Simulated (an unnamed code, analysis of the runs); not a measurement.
# From contact to tunnelling in a linear W chain, part 3 of 4

How fast does the current decay across a gap in a linear W chain?

unnamed code; DFT PBE, plane waves, PAW; relaxation of a chain's period (the session's first sound run).

So far, conductance of the junction (G₀): step 4 (the open system, stretch of the bond -0.2 Å, k-mesh 1×1×5) 5.64; step 5 (stretch of the bond 0.3 Å) 5.24.

### 6. Conductance and thermopower from T(E)

This step: Landauer integrals over the computed T(E), interpolated linearly between its energies (analysis of the runs above).

Conductance and thermopower are moments of T(E) over the thermal window; sliding the window along E stands for a gate that leaves T(E) rigid.

This step gave:

```yaml
conductance_at_300_k_interpolated_from_t_e: 5.242 G₀
thermopower_at_300_k: -0.05936 μV/K
lorenz_number_over_l0: 0.9953
```

T(E) held rigid; rough near sharp steps of T(E). Table of conductance at 300 K by shift of the leads' level:

shift of the leads' level (eV), conductance at 300 K (G₀) and a bar from the least value:
```
    -1.65       3.06 
    -1.55       3.13 #
    -1.45       3.20 ##
    -1.40       3.23 ##
    -1.30       3.28 ###
    -1.20       3.32 ####
    -1.10       3.34 ####
    -1.05       3.35 ####
    -0.95       3.37 ####
    -0.85       3.38 ####
    -0.75       3.43 #####
    -0.65       3.84 ###########
    -0.60       4.14 ###############
    -0.50       4.61 #####################
    -0.40       4.84 #########################
    -0.30       4.97 ##########################
    -0.20       5.10 ############################
    -0.15       5.16 #############################
    -0.05       5.23 ##############################
     0.05       5.24 ##############################
     0.15       5.19 #############################
     0.20       5.15 #############################
     0.30       5.08 ############################
     0.40       5.01 ###########################
     0.50       4.95 ##########################
     0.60       4.88 #########################
     0.65       4.85 #########################
     0.75       4.79 ########################
     0.85       4.73 #######################
     0.95       4.69 ######################
     1.05       4.65 ######################
     1.10       4.63 ######################
     1.20       4.59 #####################
     1.30       4.53 ####################
     1.40       4.45 ###################
     1.45       4.40 ##################
     1.55       4.25 ################
     1.65       3.95 ############
```

T(E) held rigid; rough near sharp steps of T(E). Thermopower at 300 K against shift of the leads' level:

```csv
shift of the leads' level (eV),thermopower at 300 K (μV/K)
-1.65,-2.06
-1.55,-1.66
-1.45,-1.37
-1.40,-1.24
-1.30,-0.972
-1.20,-0.713
-1.10,-0.497
-1.05,-0.416
-0.95,-0.314
-0.85,-0.414
-0.75,-3.27
-0.65,-11.4
-0.60,-9.93
-0.50,-5.54
-0.40,-2.39
-0.30,-1.90
-0.20,-1.74
-0.15,-1.43
-0.05,-0.522
0.05,0.346
0.15,0.894
0.20,1.02
0.30,1.06
0.40,0.966
0.50,0.912
0.60,0.931
0.65,0.947
0.75,0.935
0.85,0.824
0.95,0.655
1.05,0.549
1.10,0.560
1.20,0.752
1.30,1.13
1.40,1.63
1.45,1.98
1.55,3.55
1.65,7.21
```

The two levels move by half the bias each and T(E) is held rigid. Table of current from the zero-bias T(E) by bias:

```csv
bias (V),current from the zero-bias T(E) (μA)
0.000,0
0.100,40.6
0.200,81.1
0.300,121
0.400,161
0.500,201
0.600,240
0.700,279
0.800,317
0.900,355
1.000,392
1.100,429
1.200,465
1.300,499
1.400,532
1.500,564
1.600,596
1.700,627
1.800,659
1.900,690
2.000,721
```

By hand, Mott's formula: S = −(π²k²T/3e) d ln T/dE, and π²k²T/3e = 7.33 μV/K × eV at 300 K. The computed T is 5.23 at -0.075 eV and 5.24 at +0.065 eV, so d ln T/dE ≈ 0.0118 per eV and S ≈ -0.0864 μV/K, against -0.0594 from the integrals.

The thermopower is -0.0594 μV/K. The Lorenz ratio is 1.00, where the Wiedemann-Franz law gives 1. Moving the level by up to 0.1 eV either way gives -1.0 to 0.67 μV/K.

### 7. Transmission, stretch of the bond 0.7 Å, k-mesh 1×1×5

This step: DFT PBE, plane waves, PAW; transmission of a junction in a chain (unnamed code).

The bond is now opened by 0.7 Å, the other bonds kept.

The cell differs from the one that the last finished run ended in (c 27.817 → 28.217 Å).

Contents of input.yaml:

```yaml
crystal:
  lattice:
    - [7.5, 0.0, 0.0]
    - [0.0, 7.5, 0.0]
    - [0.0, 0.0, 28.2165638429]
  atoms:
    - { symbol: W, position: [0.5, 0.5, 0.0] }
    - { symbol: W, position: [0.5, 0.5, 0.08126599] }
    - { symbol: W, position: [0.5, 0.5, 0.162531979] }
    - { symbol: W, position: [0.5, 0.5, 0.243797969] }
    - { symbol: W, position: [0.5, 0.5, 0.325063959] }
    - { symbol: W, position: [0.5, 0.5, 0.406329949] }
    - { symbol: W, position: [0.5, 0.5, 0.512404062] }
    - { symbol: W, position: [0.5, 0.5, 0.593670051] }
    - { symbol: W, position: [0.5, 0.5, 0.674936041] }
    - { symbol: W, position: [0.5, 0.5, 0.756202031] }
    - { symbol: W, position: [0.5, 0.5, 0.837468021] }
    - { symbol: W, position: [0.5, 0.5, 0.91873401] }
kpoints:
  mp_grid: { grid: [1, 1, 5] }
scf:
  occupations: { method: fermi_dirac, width: 0.05 }
hamiltonian:
  xc: pbe
output:
  transmission:
    e_range: [-2, 2]
    de: 0.035
    kmesh: [1, 1]
    reduced_basis: true
    leads: [[11, 0]]
  dos: { projected: true, e_range: [-4, 3] }
  write_potential: true
  write_density: true
  volumetric_format: npy
```

On the command line:

```sh
> dft run input.yaml --threads 4 --pin off --max-ram 8192MiB --backend cpu --events-out ev --progress --plain --runs-dir out
```

Numbers of over 12 decimals in the logs are rounded to 6 here.

The program printed:

```text
[...]
Crystal: 12 atoms, lattice volume = 1587.182 Å³
Basis set: ecut = 420 eV, 31079 PW (Γ)
Bands: 101, of which v1, the nominal top of the filled ones, is band 84 counted from 1 (83 counted from 0)
Symmetry: 16 space group operations
[...]
k-points: 3 of 5
[...]
basis      : 497 plane waves across, 35 finite elements along
  points     : 1, standing for a mesh of 1 x 1
[...]
filled         : 36.8 meV under the level at which it is neutral
    channels       : 6.000000e0 a spin
[...]
junction   : crystal 0 to crystal 0, -0.45 to 25.47 Å
    transmission   : 3.189517e0 a spin
[...]
conductance    : 4.3723e14 S/m² at 300 K (4.3710e14 on every other energy)
[...]
resistance     : 1.0772e-3 Ω µm² beyond half of each lead's own
[key lines of the parts left out:]
SCF converged after 11 iterations
Free energy (F): -124548.694663 eV
Fermi energy:    -1.339999 eV
```

Elapsed: 48 s, on 4 threads of Arm Neoverse V1, shared host; peak memory 2.4 GiB.

The conductance is 3.17 G₀, with 6 channels a spin open in the lead. The conductance is 0.61 times that of the last run that gave one. The lead's Hamiltonian steps by 21.6 meV, which the program lets pass, though it counts in the error estimate.

### 8. The open system, stretch of the bond 1.2 Å, k-mesh 1×1×5

The bond is now opened by 1.2 Å, the other bonds kept.

The cell differs from the one that the last finished run ended in (c 28.217 → 28.717 Å).

input.yaml, the sections that differ from step 7:

```yaml
crystal:
  lattice:
    - [7.5, 0.0, 0.0]
    - [0.0, 7.5, 0.0]
    - [0.0, 0.0, 28.7165638429]
  atoms:
    - { symbol: W, position: [0.5, 0.5, 0.0] }
    - { symbol: W, position: [0.5, 0.5, 0.079851023] }
    - { symbol: W, position: [0.5, 0.5, 0.159702045] }
    - { symbol: W, position: [0.5, 0.5, 0.239553068] }
    - { symbol: W, position: [0.5, 0.5, 0.31940409] }
    - { symbol: W, position: [0.5, 0.5, 0.399255113] }
    - { symbol: W, position: [0.5, 0.5, 0.520893865] }
    - { symbol: W, position: [0.5, 0.5, 0.600744887] }
    - { symbol: W, position: [0.5, 0.5, 0.68059591] }
    - { symbol: W, position: [0.5, 0.5, 0.760446932] }
    - { symbol: W, position: [0.5, 0.5, 0.840297955] }
    - { symbol: W, position: [0.5, 0.5, 0.920148977] }
# kpoints, scf, hamiltonian, output: as in step 7
```

The program printed:

```text
[...]
Crystal: 12 atoms, lattice volume = 1615.307 Å³
Basis set: ecut = 420 eV, 31575 PW (Γ)
Bands: 101, of which v1, the nominal top of the filled ones, is band 84 counted from 1 (83 counted from 0)
Symmetry: 16 space group operations
[...]
k-points: 3 of 5
[...]
basis      : 497 plane waves across, 36 finite elements along
  points     : 1, standing for a mesh of 1 x 1
[...]
filled         : 54.4 meV under the level at which it is neutral
    channels       : 6.000000e0 a spin
[...]
junction   : crystal 0 to crystal 0, -0.45 to 25.97 Å
    transmission   : 1.548150e0 a spin
[...]
conductance    : 2.1235e14 S/m² at 300 K (2.1229e14 on every other energy)
[...]
resistance     : 3.4993e-3 Ω µm² beyond half of each lead's own
[key lines of the parts left out:]
SCF converged after 11 iterations
Free energy (F): -124548.089755 eV
Fermi energy:    -1.390239 eV
```

It took 59 s on 4 threads; peak memory 2.5 GiB; 3.6 min of CPU time.

The conductance is 1.54 G₀, with 6 channels a spin open in the lead. The conductance is 0.49 times that of the last run that gave one. The lead's Hamiltonian steps by 29.2 meV, which the program calls too much for a lead.

### 9. The open system, stretch of the bond 1.8 Å, k-mesh 1×1×5

The bond is now opened by 1.8 Å, the other bonds kept.

The cell differs from the one that the last finished run ended in (c 28.717 → 29.317 Å).

Contents of input.yaml:

```yaml
crystal:
  lattice:
    - [7.5, 0.0, 0.0]
    - [0.0, 7.5, 0.0]
    - [0.0, 0.0, 29.3165638429]
  atoms:
    - { symbol: W, position: [0.5, 0.5, 0.0] }
    - { symbol: W, position: [0.5, 0.5, 0.078216772] }
    - { symbol: W, position: [0.5, 0.5, 0.156433544] }
    - { symbol: W, position: [0.5, 0.5, 0.234650316] }
    - { symbol: W, position: [0.5, 0.5, 0.312867088] }
    - { symbol: W, position: [0.5, 0.5, 0.391083859] }
    - { symbol: W, position: [0.5, 0.5, 0.530699369] }
    - { symbol: W, position: [0.5, 0.5, 0.608916141] }
    - { symbol: W, position: [0.5, 0.5, 0.687132912] }
    - { symbol: W, position: [0.5, 0.5, 0.765349684] }
    - { symbol: W, position: [0.5, 0.5, 0.843566456] }
    - { symbol: W, position: [0.5, 0.5, 0.921783228] }
kpoints:
  mp_grid: { grid: [1, 1, 5] }
scf:
  occupations: { method: fermi_dirac, width: 0.05 }
hamiltonian:
  xc: pbe
output:
  transmission:
    e_range: [-2, 2]
    de: 0.035
    kmesh: [1, 1]
    reduced_basis: true
    leads: [[11, 0]]
  dos: { projected: true, e_range: [-4, 3] }
  write_potential: true
  write_density: true
  volumetric_format: npy
  elf: true
```

The program printed:

```text
[...]
Crystal: 12 atoms, lattice volume = 1649.057 Å³
Basis set: ecut = 420 eV, 32305 PW (Γ)
Bands: 101, of which v1, the nominal top of the filled ones, is band 84 counted from 1 (83 counted from 0)
Symmetry: 16 space group operations
[...]
k-points: 3 of 5
[...]
points     : 1, standing for a mesh of 1 x 1
[...]
filled         : 62.8 meV under the level at which it is neutral
    channels       : 6.000000e0 a spin
[...]
junction   : crystal 0 to crystal 0, -0.45 to 26.57 Å
    transmission   : 7.773809e-1 a spin
[...]
conductance    : 1.0700e14 S/m² at 300 K (1.0699e14 on every other energy)
[...]
resistance     : 8.1361e-3 Ω µm² beyond half of each lead's own
[key lines of the parts left out:]
SCF converged after 10 iterations
Free energy (F): -124547.655902 eV
Fermi energy:    -1.455819 eV
```

Run time: 56 s. Hardware: 4 threads; peak memory 2.5 GiB; 3.5 min of CPU time.

The transmission, one spin by energy, zero at the Fermi level:

energy (eV), transmission, one spin and a bar from the least value:
```
   -2.000      0.386 
   -1.790      0.493 ######
   -1.615      0.564 #########
   -1.405      0.603 ###########
   -1.195      0.594 ###########
   -0.985      0.586 ##########
   -0.810      0.607 ############
   -0.600      0.656 ##############
   -0.390      0.707 #################
   -0.215      0.737 ##################
   -0.005      0.777 ####################
    0.205      0.790 #####################
    0.415      0.817 #######################
    0.590      0.846 ########################
    0.800      0.875 ##########################
    1.010      0.897 ###########################
    1.185      0.911 ###########################
    1.395      0.930 ############################
    1.605      0.952 ##############################
    1.745      0.959 ##############################
    1.815      0.954 ##############################
```

The conductance is 0.777 G₀, with 6 channels a spin open in the lead. The conductance is 0.50 times that of the last run that gave one. The lead's Hamiltonian steps by 33.3 meV, which the program calls too much for a lead.

### 10. Conductance and thermopower from T(E)

This step: Landauer integrals over the computed T(E), interpolated linearly between its energies (analysis of the runs above).

Numbers from this step:

| Property | Result |
| --- | --- |
| conductance at 300 K, interpolated from T(E) | 0.7767 G₀ |
| thermopower at 300 K | -1.140 μV/K |
| Lorenz number over L0 | 0.9954 |

T(E) held rigid; rough near sharp steps of T(E). Table of conductance at 300 K by shift of the leads' level:

shift of the leads' level (eV), conductance at 300 K (G₀) and a bar from the least value:
```
     -1.6      0.567 
     -1.4      0.602 ###
     -1.2      0.595 ##
     -1.0      0.587 ##
     -0.8      0.609 ###
     -0.6      0.656 #######
     -0.4      0.704 ###########
     -0.2      0.740 #############
      0.0      0.777 ################
      0.2      0.791 #################
      0.4      0.815 ###################
      0.6      0.847 ######################
      0.8      0.875 ########################
      1.0      0.896 ##########################
      1.2      0.912 ###########################
      1.4      0.930 ############################
      1.6      0.951 ##############################
```

T(E) held rigid; rough near sharp steps of T(E). Table of thermopower at 300 K by shift of the leads' level:

```csv
shift of the leads' level (eV),thermopower at 300 K (μV/K)
-1.65,-4.71
-1.55,-2.97
-1.40,-0.593
-1.30,0.513
-1.20,0.932
-1.10,0.573
-0.95,-0.907
-0.85,-1.89
-0.75,-2.51
-0.65,-2.86
-0.50,-2.71
-0.40,-2.09
-0.30,-1.73
-0.15,-1.96
-0.05,-1.58
0.05,-0.743
0.15,-0.560
0.30,-1.13
0.40,-1.38
0.50,-1.43
0.65,-1.27
0.75,-1.09
0.85,-0.928
0.95,-0.791
1.10,-0.672
1.20,-0.660
1.30,-0.710
1.40,-0.805
1.55,-0.805
1.65,-0.459
```

The two levels move by half the bias each and T(E) is held rigid. Table of current from the zero-bias T(E) by bias:

```csv
bias (V),current from the zero-bias T(E) (μA)
0.000,0
0.100,6.01
0.200,12.0
0.300,18.0
0.400,23.9
0.500,29.8
0.600,35.7
0.700,41.6
0.800,47.5
0.900,53.4
1.000,59.3
1.100,65.1
1.200,71.0
1.300,76.8
1.400,82.6
1.500,88.3
1.600,94.1
1.700,99.8
1.800,106
1.900,111
2.000,117
```

The thermopower is -1.14 μV/K. The Lorenz ratio is 1.00, where the Wiedemann-Franz law gives 1. Moving the level by up to 0.1 eV either way gives -1.9 to -0.54 μV/K.

### 11. Transmission between the leads, stretch of the bond 2.5 Å, k-mesh 1×1×4

This step: DFT PBE, plane waves, PAW; transmission of a junction in a chain (unnamed code).

The bond is now opened by 2.5 Å, the other bonds kept.

The cell differs from the one that the last finished run ended in (c 29.317 → 30.017 Å).

Contents of input.yaml:

```yaml
crystal:
  lattice:
    - [7.5, 0.0, 0.0]
    - [0.0, 7.5, 0.0]
    - [0.0, 0.0, 30.0165638429]
  atoms:
    - { symbol: W, position: [0.5, 0.5, 0.0] }
    - { symbol: W, position: [0.5, 0.5, 0.076392721] }
    - { symbol: W, position: [0.5, 0.5, 0.152785442] }
    - { symbol: W, position: [0.5, 0.5, 0.229178163] }
    - { symbol: W, position: [0.5, 0.5, 0.305570884] }
    - { symbol: W, position: [0.5, 0.5, 0.381963605] }
    - { symbol: W, position: [0.5, 0.5, 0.541643674] }
    - { symbol: W, position: [0.5, 0.5, 0.618036395] }
    - { symbol: W, position: [0.5, 0.5, 0.694429116] }
    - { symbol: W, position: [0.5, 0.5, 0.770821837] }
    - { symbol: W, position: [0.5, 0.5, 0.847214558] }
    - { symbol: W, position: [0.5, 0.5, 0.923607279] }
kpoints:
  mp_grid: { grid: [1, 1, 4] }
scf:
  occupations: { method: fermi_dirac, width: 0.05 }
hamiltonian:
  xc: pbe
output:
  transmission:
    e_range: [-2, 2]
    de: 0.035
    kmesh: [1, 1]
    reduced_basis: true
    leads: [[11, 0]]
  dos: { projected: true, e_range: [-4, 3] }
  write_potential: true
  write_density: true
  volumetric_format: npy
```

The program printed:

```text
[...]
Crystal: 12 atoms, lattice volume = 1688.432 Å³
Basis set: ecut = 420 eV, 33005 PW (Γ)
Bands: 101, of which v1, the nominal top of the filled ones, is band 84 counted from 1 (83 counted from 0)
Symmetry: 16 space group operations
[...]
k-points: 3 of 4
[...]
points     : 1, standing for a mesh of 1 x 1
[...]
filled         : 67.9 meV under the level at which it is neutral
    channels       : 6.000000e0 a spin
[...]
junction   : crystal 0 to crystal 0, -0.45 to 27.27 Å
    transmission   : 3.016990e-1 a spin
[...]
conductance    : 4.1619e13 S/m² at 300 K (4.1627e13 on every other energy)
[...]
resistance     : 2.2817e-2 Ω µm² beyond half of each lead's own
[key lines of the parts left out:]
SCF converged after 11 iterations
Free energy (F): -124547.423478 eV
Fermi energy:    -1.525394 eV
```

It took 61 s on 4 threads; peak memory 2.6 GiB; 3.7 min of CPU time.

Transmission, one spin against energy, zero at the Fermi level:

```csv
energy (eV),"transmission, one spin"
-2.000,0.0845
-1.895,0.103
-1.790,0.123
-1.685,0.144
-1.615,0.157
-1.510,0.174
-1.405,0.184
-1.300,0.188
-1.195,0.187
-1.090,0.186
-0.985,0.186
-0.915,0.190
-0.810,0.198
-0.705,0.211
-0.600,0.227
-0.495,0.244
-0.390,0.259
-0.285,0.272
-0.215,0.280
-0.110,0.291
-0.005,0.302
0.100,0.312
0.205,0.324
0.310,0.338
0.415,0.356
0.485,0.368
0.590,0.388
0.695,0.408
0.800,0.426
0.905,0.443
1.010,0.458
1.115,0.472
1.185,0.481
1.290,0.493
1.395,0.506
1.500,0.520
1.605,0.534
1.710,0.546
1.815,0.554
1.885,0.553
```

The conductance is 0.302 G₀, with 6 channels a spin open in the lead. The conductance is 0.39 times that of the last run that gave one. The lead's Hamiltonian steps by 35.8 meV, which the program calls too much for a lead.

### 12. Transmission, stretch of the bond 3.3 Å, k-mesh 1×1×4

The bond is now opened by 3.3 Å, the other bonds kept.

The cell differs from the one that the last finished run ended in (c 30.017 → 30.817 Å).

input.yaml, the sections that differ from step 11:

```yaml
crystal:
  lattice:
    - [7.5, 0.0, 0.0]
    - [0.0, 7.5, 0.0]
    - [0.0, 0.0, 30.8165638429]
  atoms:
    - { symbol: W, position: [0.5, 0.5, 0.0] }
    - { symbol: W, position: [0.5, 0.5, 0.074409561] }
    - { symbol: W, position: [0.5, 0.5, 0.148819122] }
    - { symbol: W, position: [0.5, 0.5, 0.223228683] }
    - { symbol: W, position: [0.5, 0.5, 0.297638244] }
    - { symbol: W, position: [0.5, 0.5, 0.372047805] }
    - { symbol: W, position: [0.5, 0.5, 0.553542634] }
    - { symbol: W, position: [0.5, 0.5, 0.627952195] }
    - { symbol: W, position: [0.5, 0.5, 0.702361756] }
    - { symbol: W, position: [0.5, 0.5, 0.776771317] }
    - { symbol: W, position: [0.5, 0.5, 0.851180878] }
    - { symbol: W, position: [0.5, 0.5, 0.925590439] }
# kpoints, scf, hamiltonian, output: as in step 11
```

The program printed:

```text
[...]
Crystal: 12 atoms, lattice volume = 1733.432 Å³
Basis set: ecut = 420 eV, 33935 PW (Γ)
Bands: 101, of which v1, the nominal top of the filled ones, is band 84 counted from 1 (83 counted from 0)
Symmetry: 16 space group operations
[...]
k-points: 3 of 4
[...]
points     : 1, standing for a mesh of 1 x 1
[...]
filled         : 70.4 meV under the level at which it is neutral
    channels       : 6.000000e0 a spin
[...]
junction   : crystal 0 to crystal 0, -0.45 to 28.07 Å
    transmission   : 7.334623e-2 a spin
[...]
conductance    : 1.0137e13 S/m² at 300 K (1.0140e13 on every other energy)
[...]
resistance     : 9.7443e-2 Ω µm² beyond half of each lead's own
[key lines of the parts left out:]
SCF converged after 12 iterations
Free energy (F): -124547.338680 eV
Fermi energy:    -1.591984 eV
```

Run time: 63 s. Hardware: 4 threads; peak memory 2.6 GiB; 3.9 min of CPU time.

The transmission, one spin by energy, zero at the Fermi level:

```csv
energy (eV),"transmission, one spin"
-2.000,0.0123
-1.790,0.0193
-1.615,0.0262
-1.405,0.0329
-1.195,0.0350
-0.985,0.0359
-0.810,0.0393
-0.600,0.0474
-0.390,0.0573
-0.215,0.0648
-0.005,0.0733
0.205,0.0833
0.415,0.0975
0.590,0.113
0.800,0.133
1.010,0.153
1.185,0.169
1.395,0.190
1.605,0.213
1.815,0.235
```

The conductance is 0.0736 G₀, with 6 channels a spin open in the lead. The conductance is 0.24 times that of the last run that gave one. The lead's Hamiltonian steps by 37.1 meV, which the program calls too much for a lead.

(Part 3 of 4 ends here.)

[Logs are printed without paths, hosts, clocks, repeated set-up lines and the standing remarks that a program may print on its own settings, such as how far it seeks lower states.]

[Hosts, paths, dates, database ids (printed as entryN), source tags and the programs' standing remarks are cut or masked in the printed files.]
